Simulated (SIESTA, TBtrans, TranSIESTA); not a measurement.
# Transport through 5 atomic layers of GaAs(001), As-terminated, between Au(100) leads (relaxed at zero bias, lead layers held)

A study of how the conductance of 5 atomic layers of GaAs(001), As-terminated, between Au(100) leads (relaxed at zero bias, lead layers held) changes with the level of theory. The current runs along the third cell vector; the first and last atoms are layers of the leads.

Program: SIESTA 5.4.2, TranSIESTA 5.4.2 and TBtrans 5.4.2. Level of theory: PBE, numerical atomic orbitals (DZP), PseudoDojo norm-conserving files converted to PSML; other levels are named step by step, in the first sound run; inputs show where later runs differ. Results are calculated unless marked as measured.

## Step 1: Set-up

The cell holds 31 atoms: 26 Au, 3 As and 2 Ga. Its edges and angles: a = 4.170 Å, b = 4.170 Å, c = 33.843 Å, α = 90.0°, β = 90.0°, γ = 90.0°. Regions: left electrode layer, 8 atoms (8 Au); scattering region, 15 atoms (10 Au, 3 As and 2 Ga); right electrode layer, 8 atoms (8 Au). The structure's axis is c.

## Step 2: Relaxation with the leads held

Contact distances set the coupling to the leads, so they are relaxed before any transport step; the lead layers are held so that they stay copies of the electrode cell.

RELAX.fdf reads:

```
SystemLabel RELAX
NumberOfAtoms 31
NumberOfSpecies 3
%block ChemicalSpeciesLabel
  1 79 Au
  2 33 As
  3 31 Ga
%endblock ChemicalSpeciesLabel
LatticeConstant 1.0 Ang
%block LatticeVectors
  4.170000 0.000000 0.000000
  0.000000 4.170000 0.000000
  0.000000 0.000000 33.843498
%endblock LatticeVectors
AtomicCoordinatesFormat Ang
%block AtomicCoordinatesAndAtomicSpecies
  0.000000 0.000000 1.042500 1
  2.085000 2.085000 1.042500 1
  2.085000 0.000000 3.127500 1
  0.000000 2.085000 3.127500 1
  0.000000 0.000000 5.212500 1
  2.085000 2.085000 5.212500 1
  2.085000 0.000000 7.297500 1
  0.000000 2.085000 7.297500 1
  0.000000 0.000000 9.382500 1
  2.085000 2.085000 9.382500 1
  2.085000 0.000000 11.467500 1
  0.000000 2.085000 11.467500 1
  0.000000 0.000000 13.070521 2
  2.085000 0.000000 14.474885 3
  2.085000 2.085000 15.879249 2
  0.000000 2.085000 17.283613 3
  0.000000 0.000000 18.687977 2
  2.085000 0.000000 20.290998 1
  0.000000 2.085000 20.290998 1
  0.000000 0.000000 22.375998 1
  2.085000 2.085000 22.375998 1
  2.085000 0.000000 24.460998 1
  0.000000 2.085000 24.460998 1
  0.000000 0.000000 26.545998 1
  2.085000 2.085000 26.545998 1
  2.085000 0.000000 28.630998 1
  0.000000 2.085000 28.630998 1
  0.000000 0.000000 30.715998 1
  2.085000 2.085000 30.715998 1
  2.085000 0.000000 32.800998 1
  0.000000 2.085000 32.800998 1
%endblock AtomicCoordinatesAndAtomicSpecies
XC.Functional GGA
XC.Authors PBE
PAO.BasisSize DZP
PAO.EnergyShift 0.01 Ry
PAO.SplitNorm 0.15
Mesh.Cutoff 300 Ry
ElectronicTemperature 800 K
Spin non-polarized
MaxSCFIterations 100
SCF.MustConverge false
SCF.DM.Tolerance 0.0002
SCF.H.Tolerance 0.002 eV
SCF.Mixer.Method Pulay
SCF.Mixer.Weight 0.05
SCF.Mixer.History 10
WriteMullikenPop 1
%block kgrid.MonkhorstPack
  6 0 0 0.0
  0 6 0 0.0
  0 0 2 0.0
%endblock kgrid.MonkhorstPack
Diag.ParallelOverK true
MD.TypeOfRun Broyden
MD.Steps 40
MD.MaxForceTol 0.05 eV/Ang
MD.MaxDispl 0.15 Ang
Geometry.Must.Converge false
WriteForces true
WriteMDXmol true
%block Geometry.Constraints
  atom [1 -- 8]
  atom [24 -- 31]
%endblock Geometry.Constraints
```

The run is started by

```console
$ OMP_NUM_THREADS=1 mpirun -n 4 siesta RELAX.fdf > relax.out
```

Output:

```text
[set-up: chosen lines alone; mixer, timer, moment and ruler lines and repeats of a warning are left out throughout]
                           *  WELCOME TO SIESTA  *
reinit: Reading from file RELAX.fdf
reinit: System Label: RELAX
Semicore shell(s) with  8 electrons included in the valence for Au
Semicore shell(s) with 10 electrons included in the valence for As
Semicore shell(s) with 10 electrons included in the valence for Ga
%block PAO.Basis                 # Define Basis set
# WARNING: This information might be incomplete!
Au                    5                    # Species label, number of l-shells
 n=5   0   1                         # n, l, Nzeta
   2.437
   1.000
 n=6   0   2                         # n, l, Nzeta
   6.130      4.444
   1.000      1.000
 n=5   1   1                         # n, l, Nzeta
   2.867
   1.000
 n=6   1   1                         # n, l, Nzeta
   6.130
   1.000
 n=5   2   2                         # n, l, Nzeta
   4.668      3.122
   1.000      1.000
As                    4                    # Species label, number of l-shells
 n=4   0   2                         # n, l, Nzeta
   4.878      3.442
   1.000      1.000
 n=4   1   2                         # n, l, Nzeta
   6.330      4.543
   1.000      1.000
 n=3   2   1                         # n, l, Nzeta
   2.547
   1.000
 n=4   2   1                         # n, l, Nzeta
   6.330
   1.000
Ga                    4                    # Species label, number of l-shells
 n=4   0   2                         # n, l, Nzeta
   5.761      4.135
   1.000      1.000
 n=4   1   2                         # n, l, Nzeta
   7.969      5.866
   1.000      1.000
 n=3   2   1                         # n, l, Nzeta
   3.094
   1.000
 n=4   2   1                         # n, l, Nzeta
   7.969
   1.000
%endblock PAO.Basis
siesta: System type = bulk
initatomlists: Number of atoms, orbitals, and projectors:     31   584   740
redata: Spin configuration                          = none
redata: Mesh Cutoff                                 =   300.0000 Ry
redata: Max. number of SCF Iter                     =      100
Total number of electrons:   565.000000
siesta: k-grid: Number of k-points = 46
  [ 1 -- 8 ]
  [ 24 -- 31 ]
                        Begin Broyden opt. move =      0
Attempting to read DM from file... Failed...
InitMesh: MESH = 48 x 48 x 360 = 829440
InitMesh: Mesh cutoff (required, used) =   300.000   312.721 Ry
[...]
iscf     Eharris(eV)        E_KS(eV)     FreeEng(eV)     dDmax    Ef(eV) dHmax(eV)
   scf:    1  -115645.244081  -116961.202462  -116961.420887  1.738883  0.066533165.400015
   scf:    2   -81807.452849  -106911.108036  -106911.462726  8.152474  0.801105590.147158
   scf:    3  -116540.664129  -117523.234640  -117523.409402  8.317728 -0.353758 53.761828
   scf:    4  -117596.118135  -117576.215133  -117576.411076  0.220892 -0.487991 15.037685
   scf:    5  -117609.515804  -117594.099020  -117594.284066  0.106430 -0.725410  8.627299
   scf:    6  -117644.865926  -117626.221633  -117626.370476  0.399828 -1.502911 11.757361
   scf:    7  -117630.543327  -117629.086131  -117629.232028  0.070532 -1.602104  9.859866
   scf:    8  -117631.377054  -117632.247690  -117632.388789  0.150100 -1.858128  3.851868
   scf:    9  -117631.933066  -117632.502817  -117632.645710  0.092244 -1.869261  1.830372
   scf:   10  -117631.833547  -117632.360962  -117632.503406  0.020785 -1.878782  3.669537
   scf:   11  -117632.333415  -117632.716846  -117632.858587  0.049161 -1.902372  1.877051
   scf:   12  -117632.801728  -117632.801057  -117632.942974  0.013721 -1.904967  0.271186
[... 137 or more further cycles, with the geometry moves between them ...]
   scf:   12  -117633.146804  -117633.146807  -117633.288253  0.000153 -1.946175  0.003469
   scf:   13  -117633.146806  -117633.146807  -117633.288253  0.000043 -1.946161  0.000330
SCF Convergence by DM+H criterion
max |DM_out - DM_in|         :     0.0000426389
max |H_out - H_in|      (eV) :     0.0003295132
SCF cycle converged after 13 iterations
[...]
siesta: E_KS(eV) =          -117633.1468
[...]
Max    0.063053    constrained
[...]
Begin Broyden opt. move =     14
[...]
InitMesh: MESH = 48 x 48 x 360 = 829440
InitMesh: Mesh cutoff (required, used) =   300.000   312.721 Ry
[...]
iscf     Eharris(eV)        E_KS(eV)     FreeEng(eV)     dDmax    Ef(eV) dHmax(eV)
   scf:    1  -117633.037587  -117633.114283  -117633.255484  0.012141 -1.945770  1.156212
   scf:    2  -116996.401474  -117421.810363  -117421.942395  0.453016 -1.886353 89.288662
   scf:    3  -117636.150151  -117633.146821  -117633.288309  0.448268 -1.945862  0.157480
   scf:    4  -117633.147244  -117633.147244  -117633.288717  0.000567 -1.945880  0.089454
   scf:    5  -117633.147505  -117633.147420  -117633.288886  0.000349 -1.945883  0.032185
   scf:    6  -117633.147390  -117633.147437  -117633.288896  0.000322 -1.945915  0.030447
   scf:    7  -117633.147413  -117633.147446  -117633.288911  0.000271 -1.945953  0.018161
   scf:    8  -117633.147451  -117633.147449  -117633.288914  0.000048 -1.945959  0.014727
   scf:    9  -117633.147443  -117633.147452  -117633.288917  0.000149 -1.945955  0.012307
   scf:   10  -117633.147448  -117633.147452  -117633.288920  0.000079 -1.945961  0.001621
SCF Convergence by DM+H criterion
max |DM_out - DM_in|         :     0.0000793720
max |H_out - H_in|      (eV) :     0.0016214651
SCF cycle converged after 10 iterations
[...]
siesta: E_KS(eV) =          -117633.1475
[...]
Max    0.027231    constrained
[...]
outcoor: Relaxed atomic coordinates (Ang):
[...]
siesta: Final energy (eV):
siesta:  Band Struct. =  -18129.994221
siesta:       Kinetic =   39696.044424
siesta:       Hartree =   54212.377514
siesta:         Edftu =       0.000000
siesta:       Eso     =       0.000000
siesta:    Ext. field =       0.000000
siesta:         Exch. =  -20267.645051
siesta:         Corr. =   -1231.828974
siesta:     Bulk bias =       0.000000
siesta:   Exch.-corr. =  -21499.474025
siesta:  Ion-electron = -150987.186122
siesta:       Ion-ion =  -39054.909242
siesta:       Ekinion =       0.000000
siesta: D3 dispersion =       0.000000
siesta:         Total = -117633.147452
siesta:         Fermi =      -1.945961
siesta: Atomic forces (eV/Ang):
siesta:      1   -0.000000   -0.000000   -0.000100
siesta:      2    0.000000    0.000000   -0.016467
siesta:      3   -0.000000    0.000000   -0.008244
siesta:      4    0.000000   -0.000000   -0.003974
siesta:      5   -0.000000   -0.000000    0.050559
siesta:      6   -0.000000   -0.000000   -0.025588
siesta:      7    0.000000    0.000000   -0.385239
siesta:      8    0.000000    0.000000   -0.390723
siesta:      9   -0.000000   -0.000001    0.027231
siesta:     10   -0.000001   -0.000000    0.006787
siesta:     11   -0.000000    0.000000    0.017688
siesta:     12    0.000001   -0.000000    0.004988
siesta:     13   -0.000000    0.000000    0.017311
siesta:     14   -0.000001   -0.000001    0.023338
siesta:     15   -0.000000    0.000000    0.015967
siesta:     16    0.000001    0.000000    0.008095
siesta:     17   -0.000000   -0.000000    0.012324
siesta:     18    0.000001   -0.000000    0.024357
siesta:     19   -0.000001   -0.000000   -0.003446
siesta:     20   -0.000001    0.000001    0.021466
siesta:     21    0.000001   -0.000000    0.014947
siesta:     22    0.000001   -0.000000   -0.011474
siesta:     23   -0.000001    0.000000   -0.005300
siesta:     24   -0.000000   -0.000000    0.258078
siesta:     25    0.000000    0.000000    0.327379
siesta:     26    0.000000   -0.000000   -0.000725
siesta:     27    0.000000    0.000000    0.002457
siesta:     28    0.000000   -0.000000   -0.002677
siesta:     29    0.000000    0.000000    0.014243
siesta:     30    0.000000    0.000000    0.006327
siesta:     31    0.000000   -0.000000    0.003938
siesta: ----------------------------------------
siesta:    Tot   -0.000000   -0.000000    0.003525
[...]
WARNING: BASIS_ENTHALPY and BASIS_HARRIS_ENTHALPY files are deprecated. They will be removed in future releases.
[...]
Mulliken Atomic Populations:
Atom #   charge [q] valence [e]  Species
     1    -0.001782   19.001782  Au
     2    -0.000096   19.000096  Au
     3     0.000183   18.999817  Au
     4     0.000269   18.999731  Au
     5     0.006165   18.993835  Au
     6     0.006620   18.993380  Au
     7    -0.001641   19.001641  Au
     8    -0.006663   19.006663  Au
     9     0.005961   18.994039  Au
    10    -0.014354   19.014354  Au
    11     0.030713   18.969287  Au
    12     0.175363   18.824637  Au
    13     0.098290   14.901710  As
    14    -0.608384   13.608384  Ga
    15     0.614602   14.385398  As
    16    -0.603124   13.603124  Ga
    17     0.099827   14.900173  As
    18     0.172948   18.827052  Au
    19     0.023726   18.976274  Au
    20     0.012662   18.987338  Au
    21    -0.005386   19.005386  Au
    22    -0.012185   19.012185  Au
    23    -0.006817   19.006817  Au
    24     0.002107   18.997893  Au
    25     0.002795   18.997205  Au
    26     0.003627   18.996373  Au
    27     0.003514   18.996486  Au
    28    -0.001563   19.001563  Au
    29     0.000013   18.999987  Au
    30     0.001309   18.998691  Au
    31     0.001300   18.998700  Au
--------------------
 Total    -0.000000
[...]
Job completed
Job completed
```

The job ended after 40 min (4 MPI ranks of Arm Neoverse V1, shared host; peak memory 1.4 GiB).

Relaxation path:

| step | energy less that of the first step (eV) |
| --- | --- |
| 1 | 0.0000 |
| 2 | -0.0697 |
| 3 | -0.2263 |
| 4 | -0.2822 |
| 5 | -0.3035 |
| 6 | -0.3119 |
| 7 | -0.3160 |
| 8 | -0.3186 |
| 9 | -0.3285 |
| 10 | -0.3309 |
| 11 | -0.3343 |
| 12 | -0.3371 |
| 13 | -0.3366 |
| 14 | -0.3373 |

The atoms that moved most (Å):

```csv
atom,dx,dy,dz,length
Au19,0.000,0.000,0.287,0.287
Au11,0.000,0.000,-0.250,0.250
Au21,0.000,0.000,0.140,0.140
Au20,0.000,0.000,0.112,0.112
Au10,0.000,0.000,-0.086,0.086
Au9,0.000,0.000,-0.071,0.071
Au22,0.000,0.000,0.068,0.068
Au23,0.000,0.000,0.067,0.067
```

The relaxed structure:

```cif
data_structure
_symmetry_space_group_name_H-M 'P 1'
_symmetry_Int_Tables_number 1
_cell_length_a 4.1700
_cell_length_b 4.1700
_cell_length_c 33.8435
_cell_angle_alpha 90.000
_cell_angle_beta 90.000
_cell_angle_gamma 90.000
_cell_volume 588.50
loop_
_atom_site_label
_atom_site_type_symbol
_atom_site_fract_x
_atom_site_fract_y
_atom_site_fract_z
_atom_site_occupancy
Au1 Au 0.00000 0.00000 0.03080 1
Au2 Au 0.50000 0.50000 0.03080 1
Au3 Au 0.50000 0.00000 0.09241 1
Au4 Au 0.00000 0.50000 0.09241 1
Au5 Au 0.00000 0.00000 0.15402 1
Au6 Au 0.50000 0.50000 0.15402 1
Au7 Au 0.50000 0.00000 0.21562 1
Au8 Au 0.00000 0.50000 0.21562 1
Au9 Au 0.00000 0.00000 0.27512 1
Au10 Au 0.50000 0.50000 0.27468 1
Au11 Au 0.50000 0.00000 0.33144 1
Au12 Au 0.00000 0.50000 0.33903 1
As13 As 0.00000 0.00000 0.38627 1
Ga14 Ga 0.50000 0.00000 0.42837 1
As15 As 0.50000 0.50000 0.46931 1
Ga16 Ga 0.00000 0.50000 0.51034 1
As17 As 0.00000 0.00000 0.55271 1
Au18 Au 0.50000 0.00000 0.60015 1
Au19 Au 0.00000 0.50000 0.60802 1
Au20 Au 0.00000 0.00000 0.66446 1
Au21 Au 0.50000 0.50000 0.66528 1
Au22 Au 0.50000 0.00000 0.72478 1
Au23 Au 0.00000 0.50000 0.72475 1
Au24 Au 0.00000 0.00000 0.78438 1
Au25 Au 0.50000 0.50000 0.78438 1
Au26 Au 0.50000 0.00000 0.84598 1
Au27 Au 0.00000 0.50000 0.84598 1
Au28 Au 0.00000 0.00000 0.90759 1
Au29 Au 0.50000 0.50000 0.90759 1
Au30 Au 0.50000 0.00000 0.96920 1
Au31 Au 0.00000 0.50000 0.96920 1
```

Numbers from this step:

- free energy: -117633.2889 eV
- Fermi energy: -1.946 eV
- orbitals: 584
- largest force component on a free atom: 0.02723 eV/Å
- geometry steps: 15

The path lists 14 of the run's 15 geometries; the energy of the last one is missing from the table. From the first geometry to the last the energy changes by -0.338 eV.

(Part 1 of 6 ends here.)

[Logs are printed without paths, hosts, clocks, repeated set-up lines and the standing remarks that a program may print on its own settings, such as how far it seeks lower states.]

[Hosts, paths, dates, database ids (printed as entryN), source tags and the programs' standing remarks are cut or masked in the printed files.]

[The hand estimate by Mott's formula is printed only where it lies within 25 % of the full integral.]
